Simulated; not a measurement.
**ScCuSO (built on the sites of a database entry of ScCuS2): phonon inputs changed**

Wanted: the effect of changed and faulty phonon settings on ScCuSO (built on the sites of a database entry of ScCuS2).

Calculated with an electronic-structure code; DFT LDA, scalar-relativistic, plane waves, norm-conserving pseudopotentials.

The structure was built from a prototype and need not be the compound's stable phase.

### 1. Starting point

Symmetry: P3m1, No. 156, trigonal system. The conventional cell has a = 3.327 Å, b = 3.327 Å, c = 5.732 Å, α = 90.00°, β = 90.00°, γ = 120.00°. Sc has 3 O at 2.18 Å and 3 S at 2.46 Å nearest. Nearest to Cu lie 1 S at 2.13 Å and 3 O at 2.18 Å. Nearest to S lie 1 Cu at 2.13 Å and 3 Sc at 2.46 Å. Nearest to O lie 3 Sc at 2.18 Å and 3 Cu at 2.18 Å. Farther neighbours and most contacts between anions are not listed.

### 2. Modes at Γ

The cell comes from relaxations at this level that are not shown. The zone centre is the only wavevector solved here; it holds the modes that light can see, as far as symmetry allows. The response to a homogeneous field gives the Born charges and the dielectric tensor.

Contents of input.yaml:

```yaml
crystal:
  lattice:
    - [3.3269663896, -2.639e-06, 0.0]
    - [-1.6634809093, 2.8812387304, 0.0]
    - [0.0, 0.0, 5.7315639064]
  atoms:
    - { symbol: Sc, position: [0.0, 0.0, 0.043609255] }
    - { symbol: Cu, position: [0.3333333333, 0.6666666667, 0.4027407295] }
    - { symbol: S, position: [0.3333333333, 0.6666666667, 0.774721594] }
    - { symbol: O, position: [0.6666666667, 0.3333333333, 0.2217284215] }
kpoints:
  mp_grid: { grid: [15, 15, 8] }
hamiltonian:
  xc: lda
  pseudopotentials: { kind: nc }
scf:
  occupations: { method: fixed }
output:
  eigenvalues: true
phonons:
  method: dfpt
  dielectric: true
  rigid_motions: translations
```

Started as:

```bash
dft run input.yaml --threads 4 --pin off --max-ram 14336MiB --backend cpu --events-out ev --progress --plain --runs-dir out
```

The log of the run:

```text
Engine: dft, x86_64-unknown-linux-gnu
Pseudopotentials: kind: nc
Pseudopotential: Sc, nc, valence charge 11, recommended cutoff 1061.244064 eV (normal), Sc.nc.paw (PseudoDojo's, or run here from an input of PseudoDojo's: the run reads no file of this project's for it)
Pseudopotential: Cu, nc, valence charge 19, recommended cutoff 1251.723767 eV (normal), Cu.nc.paw (PseudoDojo's, or run here from an input of PseudoDojo's: the run reads no file of this project's for it)
Pseudopotential: S, nc, valence charge 6, recommended cutoff 734.707429 eV (normal), S.nc.paw (PseudoDojo's, or run here from an input of PseudoDojo's: the run reads no file of this project's for it)
Pseudopotential: O, nc, valence charge 6, recommended cutoff 1142.878222 eV (normal), O.nc.paw (PseudoDojo's, or run here from an input of PseudoDojo's: the run reads no file of this project's for it)
Functional definition: SPW92
  exchange = slater_x
  correlation = pw_c
Crystal: 4 atoms, lattice volume = 54.942 Å³
Basis set: ecut = 1251.723767 eV, 5529 PW (Γ), exchange–correlation on 80×80×144 points (8 copies of the dense FFT grid, shifted against one another)
Bands: 26, of which v1, the nominal top of the filled ones, is band 21 counted from 1 (20 counted from 0)
Symmetry: 6 space group operations
k-points: 488 of 1800 (irreducible under 2 space group operations, time reversal used)
Non-local potential: Sc, projectors of the file, l = 0: 2, l = 1: 2, l = 2: 2
Non-local potential: Cu, projectors of the file, l = 0: 2, l = 1: 2, l = 2: 2
Non-local potential: S, projectors of the file, l = 0: 2, l = 1: 2, l = 2: 2
Non-local potential: O, projectors of the file, l = 0: 2, l = 1: 2, l = 2: 1
Initial density: superposition of atomic densities (chi_scale 0.1, normalization cell, long waves kept (reshape's long-wave potential 0.03 eV rms))
Initial wavefunctions: pseudopotential atomic-orbital guess
Functional: x = slater, c = lda
SCF iter   1: F=—  HF=-7228.037815 eV  |F-HF|=—  |Δ(HF+E_count)|=         —  Δρ=1.21e-1  dr2=1.53e1  ethr=3.10e-3  ⟨swp⟩=4.8  Hψ=48357  notcnv=0  defer=1170
preconditioner: auto → Resta (q_TF=auto, 2.609 Å⁻¹)  ε∞=14.5  [insulator: Δε(μ)=0.334 eV  Ē_g=6.962 eV  n_scr=22 (ndim 8)  ℏωp=25.5 eV  f_vac=0.000  ε∞_Penn≈14.5]
SCF iter   2: F=—  HF=-7226.614708 eV  |F-HF|=—  |Δ(HF+E_count)|=    1.42e0  Δρ=7.82e-2  dr2=2.32e0  ethr=3.10e-3  ⟨swp⟩=3.0  Hψ=29727  notcnv=0  defer=1189
SCF iter   3: F=—  HF=-7226.104982 eV  |F-HF|=—  |Δ(HF+E_count)|=   5.10e-1  Δρ=2.00e-2  dr2=5.41e-1  ethr=3.10e-3  ⟨swp⟩=2.4  Hψ=23876  notcnv=0  defer=1427
SCF iter   4: F=—  HF=-7225.982149 eV  |F-HF|=—  |Δ(HF+E_count)|=   1.23e-1  Δρ=1.15e-2  dr2=1.69e-1  ethr=1.29e-3  ⟨swp⟩=2.0  Hψ=18484  notcnv=0  defer=1442
SCF iter   5: F=—  HF=-7225.946634 eV  |F-HF|=—  |Δ(HF+E_count)|=   3.55e-2  Δρ=6.65e-3  dr2=4.07e-2  ethr=4.03e-4  ⟨swp⟩=2.4  Hψ=19601  notcnv=0  defer=1459
SCF iter   6: F=—  HF=-7225.938643 eV  |F-HF|=—  |Δ(HF+E_count)|=   7.99e-3  Δρ=1.99e-3  dr2=3.59e-3  ethr=9.70e-5  ⟨swp⟩=2.1  Hψ=16359  notcnv=0  defer=1460
SCF iter   7: F=—  HF=-7225.938043 eV  |F-HF|=—  |Δ(HF+E_count)|=   6.00e-4  Δρ=1.14e-3  dr2=8.27e-4  ethr=8.55e-6  ⟨swp⟩=2.9  Hψ=20208  notcnv=0  defer=1459
SCF iter   8: F=—  HF=-7225.937904 eV  |F-HF|=—  |Δ(HF+E_count)|=   1.38e-4  Δρ=2.42e-4  dr2=5.36e-5  ethr=1.97e-6  ⟨swp⟩=2.4  Hψ=18059  notcnv=0  defer=1458
SCF iter   9: F=—  HF=-7225.937901 eV  |F-HF|=—  |Δ(HF+E_count)|=   3.30e-6  Δρ=4.90e-5  dr2=1.40e-6  ethr=1.28e-7  ⟨swp⟩=2.2  Hψ=17812  notcnv=0  defer=526
SCF iter  10: F=—  HF=-7225.938083 eV  |F-HF|=—  |Δ(HF+E_count)|=   1.81e-4  Δρ=9.54e-6  dr2=3.66e-8  ethr=3.33e-9  ⟨swp⟩=2.5  Hψ=21114  notcnv=0  defer=488
SCF iter  11: F=—  HF=-7225.938083 eV  |F-HF|=—  |Δ(HF+E_count)|=   2.06e-9  Δρ=3.18e-6  dr2=5.11e-9  ethr=8.70e-11  ⟨swp⟩=2.5  Hψ=20256  notcnv=0  defer=488
SCF iter  12: F=—  HF=-7225.938083 eV  |F-HF|=—  |Δ(HF+E_count)|=  3.04e-10  Δρ=1.07e-6  dr2=6.41e-10  ethr=1.22e-11  ⟨swp⟩=2.0  Hψ=19952  notcnv=0  defer=488
SCF iter  13: F=-7225.938083 eV  HF=-7225.938083 eV  |F-HF|=1.18e-11  |Δ(HF+E_count)|=  5.64e-11  Δρ=2.02e-7  dr2=2.44e-11  ethr=1.00e-12  ⟨swp⟩=15.6  Hψ=89188  notcnv=0
SCF 1 converged in 13 iterations: F = -7225.938083 eV  dr2 = 2.44e-11
NSCF: frozen V_eff on 12 k-points
DFPT response loops at Γ: preconditioner auto → Resta (q_TF=auto, 2.609 Å⁻¹)  ε∞=15.1 (no band partly filled); β = 1.00, the filter's whole step (`scf.mixing.beta` (0.50) is not read by the response loops at its default; to damp them type it under 1.00, their step now; it binds the ground state too); Broyden in place of MSR1
── the response to a field inside a basis, on 26×26×10 k-points: an SCF that follows is theirs, and a resumed run solves both again ──
Bands: 22, of which v1, the nominal top of the filled ones, is band 21 counted from 1 (20 counted from 0)
k-points: 1755 of 6760 (irreducible under 2 space group operations, time reversal used)
Initial density: handed on by an earlier stage of this run
Initial wavefunctions: pseudopotential atomic-orbital guess (no wavefunctions were taken with the density)
Eigensolver: Dense (1755 Hₖ)
SCF iter   1: F=—  HF=-7225.920829 eV  |F-HF|=—  |Δ(HF+E_count)|=         —  Δρ=1.75e-4  dr2=2.03e-6  ethr=1.00e-1
preconditioner: auto → Resta (q_TF=auto, 2.609 Å⁻¹)  ε∞=7.6  [insulator: Δε(μ)=0.342 eV  Ē_g=10.994 eV  n_scr=22 (ndim 8)  ℏωp=28.3 eV  f_vac=0.005  ε∞_Penn≈7.6]
SCF iter   2: F=—  HF=-7225.920830 eV  |F-HF|=—  |Δ(HF+E_count)|=   1.06e-6  Δρ=9.16e-5  dr2=6.52e-7  ethr=4.82e-9
SCF iter   3: F=—  HF=-7225.920831 eV  |F-HF|=—  |Δ(HF+E_count)|=   4.63e-7  Δρ=1.96e-5  dr2=1.39e-7  ethr=1.55e-9
SCF iter   4: F=-7225.920831 eV  HF=-7225.920831 eV  |F-HF|=1.49e-9  |Δ(HF+E_count)|=   2.50e-8  Δρ=5.45e-6  dr2=7.14e-9  ethr=3.30e-10
SCF 1 converged in 4 iterations: F = -7225.920831 eV  dr2 = 7.14e-9
DFPT response loops at Γ: preconditioner auto → Resta (q_TF=auto, 2.609 Å⁻¹)  ε∞=13.2 (no band partly filled); β = 1.00, the filter's whole step (`scf.mixing.beta` (0.50) is not read by the response loops at its default; to damp them type it under 1.00, their step now; it binds the ground state too); Broyden in place of MSR1
WARN: field response: inside a basis, on 26×26×10 points, no mesh in reach settles it: take ε∞, Z* and everything formed from them with what they may err, as stated (eps_inf_uncertainty, zstar_uncertainty_e), and compare with field_mesh: kpoints on a denser kpoints.mp_grid
WARN: field response: ε∞ stands inside a basis, on 26×26×10 points; the force constants stand on the 15×15×8 k-mesh, whose period is 13.50 times the interband length at k = (0.0000, 0.0000, 0.0000), direct gap 0.262 eV, under 14: take them and everything formed from them as unconverged, and compare with a denser kpoints.mp_grid
SCF converged after 13 iterations
Free energy (F): -7225.938083 eV
Harris-Foulkes:  -7225.938083 eV  (|F-HF|=1.18e-11)
Internal energy: -7225.938083 eV  (E = F + TS)
E sigma→0 (E₀):  -7225.938083 eV
Fermi energy:    11.125550 eV
--- Per-component energies (eV) ---
  E_band       = -568.940780
  E_kinetic    = 3265.082627
  E_local      = -7255.460346  (includes V_loc(G=0)·N_el)
  E_nonlocal   = -888.145711
  E_hartree    = 2699.331956
  E_xc         = -1047.269111
  E_vxc        = -1089.081507  (∫ρ·V_xc dr)
  E_ewald      = -3999.477497
  E_smearing   = -0.000000  (= −TS)
  E_closure    = 0.000000  (closes the sum)
  Σ components = -7225.938083   (vs F -7225.938083, Δ=0.00e0)
--- Band table (eV; the first three rows and the last of 488) ---
  k-point 0: bands = [... 17 lower, 9.2871, 9.7406, 11.1256, 11.1256, 11.3875, 13.3276, 13.3276, 13.4652, ... 1 higher]
  k-point 1: bands = [... 17 lower, 9.3188, 9.6100, 11.0706, 11.0706, 11.6797, 13.3172, 13.3172, 13.4835, ... 1 higher]
  k-point 2: bands = [... 17 lower, 9.4064, 9.4154, 10.9289, 10.9289, 12.2682, 13.2961, 13.2961, 13.5659, ... 1 higher]
  k-point 487: bands = [... 17 lower, 9.1991, 9.3679, 9.6606, 10.0103, 12.9420, 13.6004, 14.4567, 14.8282, ... 1 higher]
--- Phonons (Γ-DFPT): 8 representative perturbations + reference, on 488 of 1800 k-points (Σ response iterations 32) ---
  k mesh reduced under 2 symmetry operations, with k and −k counted as one. Each operation leaves every solved perturbation unchanged. A smaller set is not considered because the run solves the response to a homogeneous field
  ASR residual: 3.378e-4 → 0.000e0 eV/Å²; symmetrization residual: 2.830e-4 eV/Å²
  ASR residual per site (eV/Å²): 6.97e-5 3.38e-4 7.72e-5 9.55e-5
  Γ frequencies (cm⁻¹): -102.00 -102.00 0.00 0.00 0.00 240.59 240.59 241.21 274.03 274.03 387.51 473.53
  ε∞ (high-frequency dielectric tensor):
       10.311850    -0.000000    -0.000000
       -0.000000    10.311850     0.000000
       -0.000000     0.000000    10.087409
  softest optical mode at Γ: -102.00 cm⁻¹; the repairs (sum rule, projections) moved no ω² at Γ by more than (7.70 cm⁻¹)²
  Born effective charges Z* (e; rows j = field, columns β = displacement):
    site 0:
         4.33121   -0.00000    0.00000
        -0.00000    4.33121   -0.00000
         0.00000   -0.00000    3.04524
    site 1:
         1.11338   -0.00000    0.00000
        -0.00000    1.11338   -0.00000
         0.00000   -0.00000    0.32218
    site 2:
        -2.14081    0.00000   -0.00000
         0.00000   -2.14081    0.00000
        -0.00000   -0.00000   -1.13201
    site 3:
        -3.30378    0.00000   -0.00000
         0.00000   -3.30378    0.00000
        -0.00000    0.00000   -2.23541
  Z* charge neutrality: 1.925e-3 e pre-enforcement
  solved inside a basis spanned on kpoints, on 26×26×10 k-points, which do not settle them: ε∞ is read to err by 1.9e-1, Z* by 8.7e-2 e (field_mesh: kpoints solves on kpoints); Z* is corrected for what the basis lacks
  optical modes at Γ without the LO–TO term, one row a degenerate level:
      ω (cm⁻¹)  modes    IR ((D/Å)²/amu)
       -102.00      2             5.3576
        240.59      2             1.4605
        241.21      1             0.3924
        274.03      2            51.4112
        387.51      1            10.6686
        473.53      1             1.8637
  optical modes at Γ + LO–TO along q̂ = [1.0000, 0.0000, 0.0000]:
      ω (cm⁻¹)  modes    IR ((D/Å)²/amu)
       -102.00      1             2.6788
        -76.80      1             0.5187
        240.59      1             0.7302
        241.21      1             0.3924
        241.45      1             0.0163
        274.03      1            25.7056
        387.51      1            10.6686
        424.00      1            28.5796
        473.53      1             1.8637
  optical modes at Γ + LO–TO along q̂ = [0.0000, 1.0000, 0.0000]:
      ω (cm⁻¹)  modes    IR ((D/Å)²/amu)
       -102.00      1             2.6788
        -76.80      1             0.5187
        240.59      1             0.7302
        241.21      1             0.3924
        241.45      1             0.0163
        274.03      1            25.7056
        387.51      1            10.6686
        424.00      1            28.5796
        473.53      1             1.8637
  optical modes at Γ + LO–TO along q̂ = [0.0000, 0.0000, 1.0000]:
      ω (cm⁻¹)  modes    IR ((D/Å)²/amu)
       -102.00      2             5.3576
        240.59      2             1.4605
        243.30      1             0.1750
        274.03      2            51.4112
        430.34      1             6.7936
        487.77      1             5.9561
```

The job ended after 12 min (4 threads of Intel Xeon 6975P-C (Granite Rapids), shared host; peak memory 13 GiB; 47 min of CPU time).

The column dr2 measures how far the density is from self-consistency, as an energy; F and HF (Harris–Foulkes) agree once it is small.

Numbers from this step:

* gap on the k-mesh: 0.2620 eV
* volume per atom: 13.74 Å³
* sum-rule residual before enforcement: 3.38e-4 eV/Å²
* miss of the charge sum rule: 0.001925 e
* estimated error of the dielectric tensor: 0.1867
* estimated error of the Born charges: 0.08726 e
* point group: 3m
* highest optical mode at the zone centre (no LO-TO term): 473.5 cm⁻¹
* lowest optical zone-centre mode: -102 cm⁻¹
* mean high-frequency dielectric constant: 10.24
* largest Born charge (third of the trace): 3.903 e
* top of the zone-centre spectrum with the field: 487.8 cm⁻¹

Without the LO-TO term. Patterns of degenerate modes are one choice out of their space. The modes at Γ (shares of kinetic energy by element, %) (negative means imaginary):

| mode | frequency (cm⁻¹) | symmetry | Sc % | Cu % | S % | O % |
| --- | --- | --- | --- | --- | --- | --- |
| 1 | -102.0 | E | 13 | 58 | 13 | 16 |
| 2 | -102.0 | E | 13 | 58 | 13 | 16 |
| 3 | 0.0 | acoustic | 29 | 41 | 20 | 10 |
| 4 | 0.0 | acoustic | 29 | 41 | 20 | 10 |
| 5 | 0.0 | acoustic | 29 | 41 | 20 | 10 |
| 6 | 240.6 | E | 14 | 0 | 65 | 21 |
| 7 | 240.6 | E | 14 | 0 | 65 | 21 |
| 8 | 241.2 | A1 | 20 | 53 | 2 | 25 |
| 9 | 274.0 | E | 44 | 1 | 1 | 53 |
| 10 | 274.0 | E | 44 | 1 | 1 | 53 |
| 11 | 387.5 | A1 | 34 | 3 | 1 | 63 |
| 12 | 473.5 | A1 | 17 | 4 | 76 | 2 |

Displacements in mode 2 (-102.0 cm⁻¹), the largest set to 1:
```
Sc1 -0.54 -0.09  0.00
Cu2  0.96  0.17  0.00
S3  -0.65 -0.11  0.00
O4  -1.00 -0.17  0.00
```

Displacements in mode 9 (274.0 cm⁻¹), the largest set to 1:
```
Sc1 -0.10 -0.54  0.00
Cu2  0.02  0.08  0.00
S3   0.02  0.10  0.00
O4   0.19  1.00  0.00
```

Before it was imposed, the acoustic sum rule was missed by 3.4e-4 eV/Å² and the charge sum rule by 0.0019 e. Small misses are needed for a sound result but don't prove that mesh and cutoff are converged. The lowest optical mode is imaginary, 102.0i cm⁻¹, so the energy falls along it.

The log warns of the k mesh: “the force constants stand on the 15×15×8 k-mesh, whose period is 13.50 times the interband length at k = (0.0000, 0.0000, 0.0000), direct gap 0.262 eV, under 14: take them and everything formed from them as unconverged”.

(Part 1 of 2 ends here.)

[Logs are printed without paths, hosts, clocks, repeated set-up lines and the standing remarks that a program may print on its own settings, such as how far it seeks lower states.]

[Hosts, paths, dates, database ids (printed as entryN), source tags and the programs' standing remarks are cut or masked in the printed files.]
